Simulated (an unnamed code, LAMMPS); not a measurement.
# Al2O3 with crystalline order left by the classical run (155 atoms) in motion, part 2 of 2

Aim: follow Al2O3 with crystalline order left by the classical run (155 atoms) for a short time with forces from DFT, then look at structure and electrons in the last frame.

unnamed code; Kohn-Sham DFT, revPBE, PAW (set soft_2), plane waves.

The cell: 62 Al and 93 O. The quench rate of 20 K/ps far exceeds what a furnace or splat quench reaches. The starting topology of bonds comes from the classical model. Sampling is at Γ alone, for a cell whose shortest periodic width is 12 Å.

So far. Step 4 (Dynamics at 900 K): Over the second half of 174 fs the temperature averages 777 K with swings of 47 K r.m.s. From first frame to last Al has the largest mean square displacement, 0.048 Å² at the end; the farthest move is 0.50 Å. The count of bonds goes from 292 in the first frame to 303 in the last, by one set of cutoffs: 2 pairs passed out of them and 13 came within. The run spans 0.17 ps, too short for its means to be equilibrium values.

### 6. Single point at the last frame (continued)

Valence density in the ac plane at fractional y = 0.241, with atoms of Al and O within 0.2 Å of it. It is the smooth field of the valence electrons, not physical close to the nuclei.

Values in e/Å³, 13 rows by 16 columns, each cell a mean:
```
0.3 0.2 0.7 2.1 0.5 0.1 0.1 0.2 0.1 0.3 0.6 0.3 0.1 0.1 0.1 0.2
0.2 0.2 1.0 3.1 0.7 0.1 0.2 0.3 0.1 0.7 2.2 0.7 0.2 0.3 0.2 0.1
0.1 0.1 0.1 0.2 0.1 0.1 0.6 0.7 0.2 0.1 0.3 0.1 0.2 0.4 0.2 0.1
1.2 0.2 0.4 1.8 0.7 0.1 0.2 0.2 0.2 0.5 0.6 0.2 0.1 0.1 0.2 1.0
1.3 0.3 0.8 4.3 1.7 0.1 0.1 0.1 0.3 2.8 4.3 0.5 0.2 0.2 0.2 1.0
0.2 0.1 0.1 0.3 0.2 0.1 0.2 0.2 0.2 0.6 0.9 0.2 0.2 0.3 0.1 0.1
0.2 0.1 0.0 0.0 0.1 0.1 0.2 0.2 0.3 0.2 0.2 0.2 0.1 0.1 0.2 0.4
0.2 0.0 0.1 1.2 1.1 0.2 0.1 0.2 0.3 0.2 1.2 2.5 0.4 0.1 0.2 0.4
0.0 0.0 0.3 3.4 3.1 0.4 0.1 0.2 0.1 0.1 0.8 2.0 0.4 0.3 0.6 0.3
0.1 0.1 0.1 0.4 0.3 0.1 0.1 0.2 0.1 0.1 0.2 0.2 0.1 0.2 0.5 0.2
0.2 0.2 0.2 0.8 0.9 0.1 0.1 0.1 0.1 0.9 3.1 1.0 0.2 0.4 0.4 0.1
0.1 0.1 0.2 2.9 3.9 0.4 0.1 0.2 0.2 0.9 3.4 1.0 0.3 2.6 3.0 0.3
0.1 0.1 0.1 0.5 0.6 0.2 0.2 0.5 0.2 0.1 0.2 0.2 0.2 0.8 0.8 0.2
```
Columns run along a (11.6 Å), rows up along c (11.6 Å). Atoms in or near the plane, at fractional coordinates: Al at (0.50, 0.91), Al at (0.81, 0.71), Al at (0.50, 0.17), Al at (0.47, 0.65), Al at (0.39, 0.39), Al at (0.78, 0.24), O at (0.65, 0.14), O at (0.22, 0.67), O at (0.25, 0.11), O at (0.63, 0.64), O at (0.24, 0.35).

ELF in the ac plane at fractional y = 0.241, with atoms of Al and O within 0.2 Å of it. It is the smooth field of the valence electrons, not physical close to the nuclei.

Ten even steps from '0' (0.01) to '9' (0.83), each cell a mean:
```
431036776410013432134564000110013
741179889820000000178999412320025
630189889720123200299998314663014
110158997401478851279996115775101
000001221002689862024552026875100
531001233201367741000000012332124
985126899720123311367764200002589
997149868950000003899998510002699
995149979940000003996697324641268
543126888510132002689995125762013
011001232000233211247762124642000
200000000000121122210000101211244
410000011000111356520146520002688
510002688631001566412799962001477
100016999983000232104998983011112
000027976995000110004899972157641
000016999973111211001368730389973
011101455410011111001112000167751
244310123210011100156776200011100
354312799862010000399899612664201
122115997995111000499579515999841
000005986994125642269998326978971
000002589972036774114675116999851
110000122320035775100121001565310
```
Columns run along a (11.6 Å), rows up along c (11.6 Å). Atoms in or near the plane, at fractional coordinates: Al at (0.50, 0.91), Al at (0.81, 0.71), Al at (0.50, 0.17), Al at (0.47, 0.65), Al at (0.39, 0.39), Al at (0.78, 0.24), O at (0.65, 0.14), O at (0.22, 0.67), O at (0.25, 0.11), O at (0.63, 0.64), O at (0.24, 0.35).

Mean Löwdin charges: Al +1.33, O -0.82 e (they miss 0.83 % of the electrons, so they add up to more than the cell's charge). The largest share in the top eV of filled states is O p (97 % of the projected weight), and in the lowest eV of empty states Al s (60 % of the projected weight).

Local excerpt of 12 atoms (numbers count through the whole input) about Al21, which has 6 bonded neighbours where the commonest count for Al is 5; x, y, z are measured from there.

```csv
atom,x,y,z,distance (Å),bonds,Löwdin charge (e),Fx,Fy,Fz (eV/Å)
Al21,0.00,0.00,0.00,0.00,6,1.25,0.74,1.53,-0.46
O74,-1.54,0.21,-0.95,1.82,4,-0.82,1.36,0.49,0.72
O68,0.64,1.83,0.01,1.94,3,-0.81,0.35,-0.63,-0.52
O139,1.04,-0.42,-1.61,1.96,5,-0.79,0.81,0.15,0.65
O99,-0.94,0.38,1.74,2.01,3,-0.80,-0.43,-0.70,-0.73
O144,1.58,-0.84,1.01,2.05,4,-0.79,-1.01,-0.18,0.11
O112,-0.52,-2.12,-0.26,2.20,4,-0.80,-0.03,1.54,1.18
Al32,2.54,-1.05,-0.57,2.81,6,1.29,-1.55,-0.29,-1.45
Al8,-2.53,0.94,0.99,2.87,6,1.28,-1.32,0.11,-0.51
Al60,-2.06,-1.59,-1.23,2.88,6,1.29,1.67,0.27,1.00
Al57,1.80,1.72,-1.55,2.93,6,1.31,-2.40,-2.33,0.82
Al24,0.64,-2.70,0.96,2.94,6,1.28,-0.76,-0.58,-1.06
```

The column of bonds counts only the pairs O-Al within 2.48 Å; other neighbours, such as metal atoms beside each other in a compound, aren't counted, and periodic images can show an atom twice.

### 7. Outcome

```
mean temperature, second half                    : 776.6 K
temperature swing, second half                   : 47.31 K
free energy per atom                             : -558.3002 eV/atom
pressure                                         : 2.823 GPa
r.m.s. force component                           : 1.216 eV/Å
gap (highest filled to lowest empty level) : 3.307 eV
wall time of the 3 DFT runs                      : 38 min
```

In words: Over the second half of 174 fs the temperature averages 777 K with swings of 47 K r.m.s. The count of bonds goes from 292 in the first frame to 303 in the last, by one set of cutoffs: 2 pairs passed out of them and 13 came within. The run spans 0.17 ps, too short for its means to be equilibrium values. With the cutoffs above, 40 % of Al atoms have 5 and 73 % of O atoms have 3 bonded neighbours. 1 % of the oxygens bridge two formers (Al) and 0 % are non-bridging; 73 % join three; 25 % join four; 1 % join five. Filled and empty levels are parted by 3.31 eV (at Γ alone); a semilocal functional tends to put such gaps too low. In a disordered cell it changes from sample to sample, and tail or defect levels can set it.

What to keep in mind: The network of bonds at the start is that of the classical potential that made the cell; in DFT 2 of its 292 bonded pairs passed out of the cutoffs and 13 came within them. The stress is far from hydrostatic: its diagonal is 7.2, 3.2, -2.0 GPa, compression counted positive. The pressure of 2.8 GPa is that of one thermal frame at a volume set beforehand, without the kinetic term.

Measured cost of this study's runs, whether or not they are used above (Al2O3, 155 atoms), on shared hosts:

| program | run | level | k-mesh | cutoff | hardware | wall time |
| --- | --- | --- | --- | --- | --- | --- |
| unnamed code | SCF | revPBE | 1×1×1 | 420 eV | 4 threads of Arm Neoverse V2 | 16 s |
| unnamed code | dynamics of 174 steps | revPBE | 1×1×1 | 420 eV | 4 threads of Arm Neoverse V2 | 37 min |
| unnamed code | SCF and DOS | revPBE | 1×1×1 | 420 eV | 4 threads of Arm Neoverse V2 | 32 s |

[Logs are printed without paths, hosts, clocks, repeated set-up lines and the standing remarks that a program may print on its own settings, such as how far it seeks lower states.]

[Hosts, paths, dates, database ids (printed as entryN), source tags and the programs' standing remarks are cut or masked in the printed files.]
